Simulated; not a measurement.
# How many bands does the GW gap of MoSeS (2H monolayer (Janus)) need?, part 2 of 2

Aim: see how the G0W0 gap of MoSeS (2H monolayer (Janus)) on PBE moves with empty bands and screening cutoff, and what each rung costs.

G0W0 on PBE, plane waves, PAW. Known limits of the many-body steps: not at the basis limit; coarse mesh for a sheet; no spin-orbit coupling.

So far. Step 5 (1308 empty bands, screening to 165 eV): Against the run with 9×9×1 mesh, 712 empty bands, screening to 110 eV, the gap moves by +0.001 eV.

## Step 6: Changing the k mesh: 6×6×1 mesh, 331 empty bands, screening to 66 eV

Only the mesh changes. It samples the long-range screening, which converges on its own terms. Bands and cutoff differ from the step before, so it is read against an earlier run that matches them.

Input file input.yaml:

```yaml
crystal:
  lattice:
    - [3.2516375211, 0.0, 0.0]
    - [-1.6258187606, 2.8160006972, 0.0]
    - [0.0, 0.0, 29.7]
  atoms:
    - { symbol: Mo, position: [0.3333333333, 0.6666666667, 0.5029600237] }
    - { symbol: S, position: [0.6666666667, 0.3333333333, 0.5543890732] }
    - { symbol: Se, position: [0.6666666667, 0.3333333333, 0.4456109268] }
  periodic: [true, true, false]
kpoints:
  mp_grid: { grid: [6, 6, 1] }
hamiltonian:
  xc: pbe
scf:
  occupations: { method: fixed }
gw:
  n_empty_bands: 331
  ecut_chi: 66.0
  qp_bands: [v2, c2]
  qp_kpoints: band_edges
  screening: { model: contour_deformation }
```

Run with:

```bash
> dft run input.yaml --threads 3 --pin off --max-ram 92160MiB --backend cuda --events-out ev --progress --plain --runs-dir out --devices 1 --max-vram 13GiB
```

Numbers of over 12 decimals in the logs are rounded to 6 here.

The program printed:

```text
GPUs: using 1 of 1 available (devices: 1).
[...]
GPU FFT provider: cuFFT
GPU libraries: cuBLAS 13.8.2, cuFFT 12.4.0, cuSOLVER 12.3.4
Crystal: 3 atoms, lattice volume = 271.951 Å³
Basis set: ecut = 420 eV, 5427 PW (Γ)
Bands: 22, of which v1, the nominal top of the filled ones, is band 18 counted from 1 (17 counted from 0)
Symmetry: 6 space group operations
[...]
k-points: 7 of 36 (time reversal used)
[...]
1    20     -3.0863   -13.6807    -4.0391   -18.4685  0.7146    -2.3144    -2.3376  root
[...]
6    17     -7.7322   -19.6406     2.6325   -16.8200  0.6807    -7.9217    -7.9203  root
     6    18     -5.6560   -19.0988     0.4956   -18.7028  0.7111    -5.5566    -5.5564  root
     6    19     -4.0929   -16.0004    -3.5896   -20.3757  0.7064    -3.2855    -3.3073  root
     6    20     -2.8046   -12.9855    -4.2194   -17.9358  0.7129    -2.0503    -2.0737  root
[key lines of the parts left out:]
SCF converged after 9 iterations
Free energy (F): -11329.493235 eV
Fermi energy:    -5.642072 eV
```

Elapsed: 23 s, on 1 × NVIDIA H100 80GB HBM3 (shared by 6 runs) with 3 threads of AMD EPYC 7R13 (Zen 3), shared host; peak memory 1.5 GiB; 19 s of CPU time.

This step gave:

```yaml
bands_summed: 349
plane_waves_in_the_screening_matrix: 327
g0w0_gap_on_the_mesh: 2.249 eV
k_of_the_valence_top: 0.3333, 0.3333, 0
k_of_the_conduction_bottom: 0.3333, 0.3333, 0
starting_gap_on_the_mesh: 1.549 eV
least_direct_g0w0_gap_on_the_computed_points: 2.249 eV
```

Against the run with 9×9×1 mesh, 331 empty bands, screening to 66 eV, the gap moves by −0.009 eV.

## Step 7: Changing the k mesh: 3×3×1 mesh, 331 empty bands, screening to 66 eV

input.yaml, as its differences from that of step 6:

```diff
@@ -11,3 +11,3 @@
 kpoints:
-  mp_grid: { grid: [6, 6, 1] }
+  mp_grid: { grid: [3, 3, 1] }
 hamiltonian:
```

The program printed:

```text
GPUs: using 1 of 1 available (devices: 1).
[...]
GPU FFT provider: cuFFT
GPU libraries: cuBLAS 13.8.2, cuFFT 12.4.0, cuSOLVER 12.3.4
Crystal: 3 atoms, lattice volume = 271.951 Å³
Basis set: ecut = 420 eV, 5427 PW (Γ)
Bands: 22, of which v1, the nominal top of the filled ones, is band 18 counted from 1 (17 counted from 0)
Symmetry: 6 space group operations
[...]
k-points: 3 of 9 (time reversal used)
[...]
1    19     -3.5392   -14.0109    -4.1007   -18.6851  0.6841    -2.9453    -2.9657  root
     1    20     -3.4635   -15.2258    -4.1317   -20.0369  0.6795    -2.7543    -2.7841  root
     2    17     -7.7464   -19.5379     2.6861   -16.7887  0.6662    -7.8096    -7.8094  root
     2    18     -5.5797   -19.5100     1.0070   -18.6603  0.6847    -5.4234    -5.4224  root
     2    19     -4.0489   -15.3596    -4.2856   -20.3517  0.6774    -3.3105    -3.3425  root
     2    20     -2.7960   -13.0397    -4.3160   -17.9337  0.6910    -2.1973    -2.2181  root
[key lines of the parts left out:]
SCF converged after 9 iterations
Free energy (F): -11329.544550 eV
Fermi energy:    -5.579652 eV
```

Elapsed: 18 s, on 1 × NVIDIA H100 80GB HBM3 (shared by 6 runs) with 3 threads; peak memory 1.2 GiB.

This step gave:

| Quantity | Value |
| --- | --- |
| bands summed | 349 |
| plane waves in the screening matrix | 327 |
| G0W0 gap on the mesh | 2.080 eV |
| k of the valence top | 0.3333, 0.3333, 0 |
| k of the conduction bottom | 0.3333, 0.3333, 0 |
| starting gap on the mesh | 1.531 eV |
| least direct G0W0 gap on the computed points | 2.080 eV |

Against the run with 6×6×1 mesh, 331 empty bands, screening to 66 eV, the gap moves by −0.17 eV.

## Step 8: Changing the k mesh: 12×12×1 mesh, 331 empty bands, screening to 66 eV

input.yaml, as its differences from that of step 7:

```diff
@@ -11,3 +11,3 @@
 kpoints:
-  mp_grid: { grid: [3, 3, 1] }
+  mp_grid: { grid: [12, 12, 1] }
 hamiltonian:
```

The program printed:

```text
GPUs: using 1 of 1 available (devices: 1).
[...]
GPU FFT provider: cuFFT
GPU libraries: cuBLAS 13.8.2, cuFFT 12.4.0, cuSOLVER 12.3.4
Crystal: 3 atoms, lattice volume = 271.951 Å³
Basis set: ecut = 420 eV, 5427 PW (Γ)
Bands: 22, of which v1, the nominal top of the filled ones, is band 18 counted from 1 (17 counted from 0)
Symmetry: 6 space group operations
[...]
k-points: 19 of 144 (time reversal used)
[...]
1    20     -2.8939   -13.5090    -3.8061   -17.9843  0.7060    -2.2044    -2.2246  root
[...]
18    17     -7.7331   -19.6531     2.6282   -16.8199  0.6830    -7.9401    -7.9381  root
    18    18     -5.6578   -18.9999     0.3967   -18.7028  0.7153    -5.5584    -5.5582  root
    18    19     -4.0932   -16.1038    -3.4806   -20.3759  0.7109    -3.2833    -3.3017  root
    18    20     -2.8053   -12.9814    -4.2004   -17.9359  0.7162    -2.0289    -2.0512  root
[key lines of the parts left out:]
SCF converged after 10 iterations
Free energy (F): -11329.494335 eV
Fermi energy:    -5.642265 eV
```

Run time: 2.2 min. Hardware: 1 × NVIDIA H100 80GB HBM3 (shared by 6 runs) with 3 threads; peak memory 2.2 GiB.

This step gave:

```
bands summed                                 : 349
plane waves in the screening matrix          : 327
G0W0 gap on the mesh                         : 2.257 eV
k of the valence top                         : 0.3333, 0.3333, 0
k of the conduction bottom                   : 0.3333, 0.3333, 0
starting gap on the mesh                     : 1.549 eV
least direct G0W0 gap on the computed points : 2.257 eV
```

Against the run with 3×3×1 mesh, 331 empty bands, screening to 66 eV, the gap moves by +0.18 eV.

## Step 9: Side by side

Times are wall times on 1 × NVIDIA H100 80GB HBM3 (shared by 6 runs) with 3 threads of AMD EPYC 7R13 (Zen 3), shared host, good to a factor of about two.

```csv
mesh,files,frequency,bands summed,cutoff (eV),start (eV),G0W0 (eV),time,host memory (GiB)
9×9×1,default PAW,contour deformation,135,33,1.549,2.262,23 s,1.3
9×9×1,default PAW,contour deformation,349,66,1.549,2.258,71 s,1.8
9×9×1,default PAW,contour deformation,730,110,1.549,2.267,2.4 min,3.1
9×9×1,default PAW,contour deformation,1326,165,1.549,2.268,6 min,6.2
6×6×1,default PAW,contour deformation,349,66,1.549,2.249,23 s,1.5
3×3×1,default PAW,contour deformation,349,66,1.531,2.080,18 s,1.2
12×12×1,default PAW,contour deformation,349,66,1.549,2.257,2.2 min,2.2
```

The parts of the quasiparticle energy at the two band edges (eV; QP = start + Σx + Σc − Vxc):

| run | edge | start | Σx | Σc | Vxc | Z | QP |
| --- | --- | --- | --- | --- | --- | --- | --- |
| 135 bands | valence top | -5.66 | -19.02 | 0.81 | -18.70 | 0.72 | -5.16 |
| 135 bands | conduction bottom | -4.09 | -16.08 | -3.10 | -20.38 | 0.72 | -2.90 |
| 349 bands | valence top | -5.66 | -19.02 | 0.42 | -18.70 | 0.71 | -5.56 |
| 349 bands | conduction bottom | -4.09 | -16.08 | -3.50 | -20.38 | 0.71 | -3.30 |
| 730 bands | valence top | -5.66 | -19.02 | 0.20 | -18.70 | 0.71 | -5.77 |
| 730 bands | conduction bottom | -4.09 | -16.08 | -3.71 | -20.38 | 0.70 | -3.51 |
| 1326 bands | valence top | -5.66 | -19.02 | 0.07 | -18.70 | 0.71 | -5.90 |
| 1326 bands | conduction bottom | -4.09 | -16.08 | -3.83 | -20.38 | 0.70 | -3.63 |

 Where G0W0 reorders the edges (135 bands, 349 bands, 730 bands and 1326 bands), the two states listed lie further apart at the start than the starting gap.

## Step 10: What came out

| Quantity | Value |
| --- | --- |
| 135 bands, 33 eV | 2.262 eV |
| 349 bands, 66 eV | 2.258 eV |
| 730 bands, 110 eV | 2.267 eV |
| 1326 bands, 165 eV | 2.268 eV |
| estimated limit in bands and cutoff | 2.27 eV |
| mesh and start | 9×9×1, PBE |

**Reading.** A line in one over the bands through the two highest rungs gives 2.27 eV, +0.001 eV from the top rung; the pair below gives 2.28 eV, so the series converges faster than that law. The rungs stand 0.01 eV (135 bands), 0.01 eV (349 bands), 0.00 eV (730 bands) and 0.00 eV (1326 bands) from it. From 135 to 1326 bands the gap moves by +0.01 eV while the time grows 15-fold. Σc changes by −0.74 eV at the valence top and −0.73 eV at the conduction bottom, so the levels themselves move more than the gap between them. On the 6×6×1 mesh in place of 9×9×1 the gap differs by −0.01 eV, of which +0.00 eV is already in the start. On the 3×3×1 mesh in place of 9×9×1 the gap differs by −0.18 eV, of which −0.02 eV is already in the start. On the 12×12×1 mesh in place of 9×9×1 the gap differs by −0.001 eV, of which +0.00 eV is already in the start. The cheapest rung within 0.1 eV of this estimate is that with 135 bands (23 s). The mesh in the plane is coarse for a sheet; gap and any exciton binding can still move on denser ones. The many-body steps are scalar-relativistic: spin-orbit coupling is not in them.

[Paths, hosts, dates, memory and timing lines, banners, echoed tables and standing remarks are left out of the program output.]

[Logs are printed without paths, hosts, clocks, repeated set-up lines and the standing remarks that a program may print on its own settings, such as how far it seeks lower states.]

[Runs of the session that timed out or met a known fault of the program may be left out.]

[Cells called generated may have been cut or substituted from an entry of the Crystallography Open Database or the Materials Project.]

[Hosts, paths, dates, database ids (printed as entryN), source tags and the programs' standing remarks are cut or masked in the printed files.]
